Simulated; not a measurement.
# Random alloy of the polar orthorhombic (Pca2_1) HfO2-TiO2 line, x = 0.1875 (96 atoms): geometry optimisation, part 2 of 2

How does random alloy of the polar orthorhombic (Pca2_1) HfO2-TiO2 line, x = 0.1875 (96 atoms) relax, and what do bonds, charges and levels look like afterwards?

Kohn-Sham DFT, PBE, PAW (set soft_2), plane waves.

The cell: 26 Hf, 6 Ti and 64 O. The host structure and its lattice constant were typed by rule, without a check against the phase diagram. No spin–orbit coupling is included.

So far. Step 3 (Cell and atoms relaxed): The relaxation changed the energy by -38.1 meV/atom, and atoms moved by 0.13 Å r.m.s., 0.33 Å at most.

## (6) K-mesh 2×3×3

Large cells are often run on few k-points; this run checks whether the reference had enough.

Contents of input.yaml:

```yaml
crystal:
  lattice:
    - [10.64615, 0.00887, -0.01991]
    - [0.0085, 10.0263, 0.00132]
    - [-0.01919, 0.00133, 10.13147]
  atoms:
    [... the 96 atom lines of step 5 ...]
kpoints:
  mp_grid: { grid: [2, 3, 3] }
hamiltonian:
  xc: pbe
scf:
  occupations: { method: fermi_dirac, width: 0.025 }
output:
  forces: true
  stress: true
  populations: true
  dos:
    method: { smearing: { sigma: 0.08 } }
    de: 0.05
    projected: { site_lists: { Hf: [Hf], O: [O], Ti: [Ti] } }
  eigenvalues: true
```

The run is started by

```bash
dft run input.yaml --threads 6 --pin off --max-ram 76800MiB --backend cuda --events-out ev --progress --plain --runs-dir out
```

Elapsed: 12 s, on 1 × NVIDIA H100 80GB HBM3 with 6 threads of AMD EPYC 7R13 (Zen 3), shared host; peak memory 3 GiB.

That memory is the host's; the program planned up to 31 GiB on the GPU.

Geometry and reference: those of the single point at the relaxed geometry.

Forces differ from those of the single point at the relaxed geometry by 0.063 meV/Å r.m.s.

## (7) Coarser k-mesh (Γ alone)

 Besides, the k-mesh goes from 2×2×2 to 1×1×1.

Changes to input.yaml since step 6:

```diff
@@ -8,3 +8,3 @@
 kpoints:
-  mp_grid: { grid: [2, 3, 3] }
+  mp_grid: { grid: [1, 1, 1] }
 hamiltonian:
```

The job ended after 4.1 s (1 × NVIDIA H100 80GB HBM3 with 6 threads; peak memory 1.2 GiB).

That memory is the host's; the program planned up to 4.5 GiB on the GPU.

Geometry and reference: those of the single point at the relaxed geometry.

Forces differ from those of the single point at the relaxed geometry by 12 meV/Å r.m.s.; the energy by +3.6 meV/atom and the pressure by +0.061 GPa.

## (8) Functional HSE06

HSE06 mixes in a quarter of exact exchange at short range, which counters self-interaction, at a higher cost.

This step: Kohn-Sham DFT, HSE06, PAW (set soft_2), plane waves.

Changes to input.yaml since step 7:

```diff
@@ -10,3 +10,3 @@
 hamiltonian:
-  xc: pbe
+  xc: hse06
 scf:
```

The job ended after 57 s (1 × NVIDIA H100 80GB HBM3 with 6 threads; peak memory 5.1 GiB; 3.7 min of CPU time).

That memory is the host's; the program planned up to 5.5 GiB on the GPU.

The program notes that the exchange threshold is loose for the stress and the SCF threshold is loose for the stress.

Geometry and reference: those of the coarser k-mesh.

Forces differ from the reference by 86 meV/Å r.m.s.; the pressure by -6.2 GPa and the gap by +1.6 eV. It took 14 times the reference's time.

The run gave:

- free energy: -460229.8596 eV
- free energy per atom: -4794.0610 eV/atom
- SCF cycles: 28
- pressure: -6.129 GPa
- r.m.s. force component: 0.08937 eV/Å
- longest force: 0.3406 eV/Å
- Fermi energy: 14.5 eV
- gap (highest filled to lowest empty level): 4.353 eV
- spilling of the projection: 0.003009

Length of the force by element and coordination:

| element | coordination | atoms | mean length of the force (eV/Å) | spread | least | most |
| --- | --- | --- | --- | --- | --- | --- |
| Hf | all | 26 | 0.110 | 0.039 | 0.0429 | 0.204 |
| O | all | 64 | 0.137 | 0.0802 | 0.0171 | 0.341 |
| O | 3 | 36 | 0.131 | 0.102 | 0.0171 | 0.341 |
| O | 4 | 28 | 0.144 | 0.0354 | 0.0926 | 0.216 |
| Ti | all | 6 | 0.237 | 0.0238 | 0.201 | 0.264 |
| Ti | 6 | 4 | 0.253 | 0.0123 | 0.232 | 0.264 |
| Ti | 7 | 2 | 0.207 | 0.0059 | 0.201 | 0.213 |

Löwdin charges by element and coordination (they lack the spilled electrons, 0.035 e an atom on average):

| element | coordination | atoms | mean charge (e) | spread | least | most |
| --- | --- | --- | --- | --- | --- | --- |
| Hf | all | 26 | 1.58 | 0.0076 | 1.57 | 1.60 |
| O | all | 64 | -0.739 | 0.0144 | -0.777 | -0.704 |
| O | 3 | 36 | -0.733 | 0.0113 | -0.750 | -0.704 |
| O | 4 | 28 | -0.747 | 0.014 | -0.777 | -0.728 |
| Ti | all | 6 | 1.59 | 0.0158 | 1.57 | 1.61 |
| Ti | 6 | 4 | 1.58 | 0.0067 | 1.57 | 1.58 |
| Ti | 7 | 2 | 1.61 | 0.0034 | 1.60 | 1.61 |

States in the cell by windows of 1 eV, zero at the Fermi level; the larger projections on atomic orbitals stand beside the total:

| from (eV) | to (eV) | total | O p | Hf d | Ti d |
| --- | --- | --- | --- | --- | --- |
| -14 | -8 | 0.0 | 0.0 | 0.0 | 0.0 |
| -8 | -7 | 26.7 | 19.3 | 4.7 | 0.7 |
| -7 | -6 | 89.2 | 64.9 | 16.2 | 4.0 |
| -6 | -5 | 52.8 | 41.5 | 6.1 | 1.8 |
| -5 | -4 | 75.8 | 64.1 | 6.3 | 2.1 |
| -4 | -3 | 81.9 | 72.3 | 5.4 | 1.7 |
| -3 | -2 | 57.6 | 54.0 | 1.8 | 0.6 |
| -2 | 2 | 0.0 | 0.0 | 0.0 | 0.0 |
| 2 | 3 | 29.1 | 2.9 | 1.7 | 23.6 |
| 3 | 4 | 14.3 | 1.8 | 2.9 | 8.7 |
| 4 | 5 | 50.0 | 5.4 | 32.1 | 9.1 |

Between -26 and -14 eV lie 492 more states.

The stored curve holds about 876 of the 1132 electrons; the rest, give or take the few that broadening carries across the Fermi level, lie in deeper levels below its range.

The levels nearest the highest filled one (over half full), pooled over k-points and spins:

| level less the highest filled one (eV) | occupation |
| --- | --- |
| -0.187 | 2 |
| -0.172 | 2 |
| -0.128 | 2 |
| -0.104 | 2 |
| -0.0272 | 2 |
| 0 | 2 |
| 4.35 | 0 |
| 4.50 | 0 |
| 4.58 | 0 |
| 4.60 | 0 |
| 4.65 | 0 |
| 4.68 | 0 |

## (9) Functional r2SCAN (500 eV)

The meta-GGA r2SCAN uses the kinetic energy density as well as the density and its gradient. Besides, the cutoff goes from 420 to 500 eV.

This step: Kohn-Sham DFT, r2SCAN, PAW (set soft_2), plane waves.

Changes to input.yaml since step 8:

```diff
@@ -8,5 +8,5 @@
 kpoints:
-  mp_grid: { grid: [1, 1, 1] }
+  mp_grid: { grid: [2, 2, 2] }
 hamiltonian:
-  xc: hse06
+  xc: r2scan
 scf:
```

It took 11 s on 1 × NVIDIA H100 80GB HBM3 with 6 threads; peak memory 3.5 GiB.

That memory is the host's; the program planned up to 21.9 GiB on the GPU.

Geometry and reference: those of the single point at the relaxed geometry.

Forces differ from those of the single point at the relaxed geometry by 37 meV/Å r.m.s.; the pressure by -5.7 GPa and the gap by +0.35 eV.

## (10) Functional PBEsol

PBEsol restores the gradient expansion of exchange for slowly varying densities and usually gives shorter bonds in solids than PBE.

This step: Kohn-Sham DFT, PBEsol, PAW (set soft_2), plane waves.

Changes to input.yaml since step 9:

```diff
@@ -10,3 +10,3 @@
 hamiltonian:
-  xc: r2scan
+  xc: pbesol
 scf:
```

Wall time 7.9 s (1 × NVIDIA H100 80GB HBM3 with 6 threads); peak memory 2.9 GiB; 19 s of CPU time.

That memory is the host's; the program planned up to 20 GiB on the GPU.

Geometry and reference: those of the single point at the relaxed geometry.

Forces differ from those of the single point at the relaxed geometry by 33 meV/Å r.m.s.; the pressure by -7.4 GPa and the gap by -0.02 eV.

## (11) All settings compared

Each row is set against the single point at the relaxed geometry (Kohn-Sham DFT, PBE, PAW (set soft_2), plane waves; r.m.s. force component 0.00366 eV/Å). Energies are set beside the reference only for runs with its functional, potentials and electron count. Times are for 1 × NVIDIA H100 80GB HBM3 with 6 threads of AMD EPYC 7R13 (Zen 3), shared host. The reference's time includes grids, which some other runs skip.

| run | Δ force, r.m.s. (meV/Å) | Δ energy (meV/atom) | Δ pressure (GPa) | Δ gap (eV) | cycles | time | host memory (GiB) | planned on the GPU (GiB) |
| --- | --- | --- | --- | --- | --- | --- | --- | --- |
| reference | - | - | - | - | 11 | 9.4 s | 2.9 | 20 |
| k-mesh 2×3×3 | 0.063 | 0.004 | 1.0e-4 | 0 | 11 | 12 s | 3.0 | 31 |
| coarser k-mesh (Γ alone) | 12.2 | 3.56 | 0.0608 | 0 | 11 | 4.1 s | 1.2 | 4.5 |
| functional r2SCAN (500 eV) | 37.0 | - | -5.67 | 0.353 | 11 | 11 s | 3.5 | 22 |
| functional PBEsol | 33.5 | - | -7.36 | -0.02 | 11 | 7.9 s | 2.9 | 20 |

## (12) Summary of results

| Item | Value |
| --- | --- |
| energy change in the relaxation | -38.13 meV/atom |
| r.m.s. displacement | 0.128 Å |
| largest displacement | 0.333 Å |
| free energy per atom | -4794.0711 eV/atom |
| density | 9.139 g/cm³ |
| pressure | 0.004146 GPa |
| r.m.s. force component | 0.00366 eV/Å |
| gap (highest filled to lowest empty level) | 2.739 eV |
| wall time of the 8 DFT runs | 2.6 min |

**Reading.** Relaxation lowers the energy by 38.1 meV/atom and moves atoms by 0.13 Å r.m.s.; the r.m.s. force component goes from 0.66 to 0.0037 eV/Å. Displacements are taken in the final cell, so they leave out its strain. By the final cutoffs 4 of 224 bonded pairs parted and 0 joined. The cell grew by 2.9 % in volume. From the first step to the last the energy fell by 3.661 eV, across changes of basis, and the largest move was 0.33 Å (O35). The O-Ti bonds change most in mean length: from 2.138 Å (spread 0.082) to 2.055 Å (spread 0.139), and their number from 42 to 38. With the cutoffs above, all Hf atoms have 7, 56 % of O atoms have 3 and 67 % of Ti atoms have 6 bonded neighbours. The highest filled and lowest empty levels differ by 2.74 eV (on the run's k-points); a semilocal functional tends to put such gaps too low.

Among the changes of functional, dispersion, potentials or spin set against this reference, functional r2SCAN (500 eV) moves the forces most, by 37 meV/Å r.m.s.

[Logs are printed without paths, hosts, clocks, repeated set-up lines and the standing remarks that a program may print on its own settings, such as how far it seeks lower states.]

[Hosts, paths, dates, database ids (printed as entryN), source tags and the programs' standing remarks are cut or masked in the printed files.]
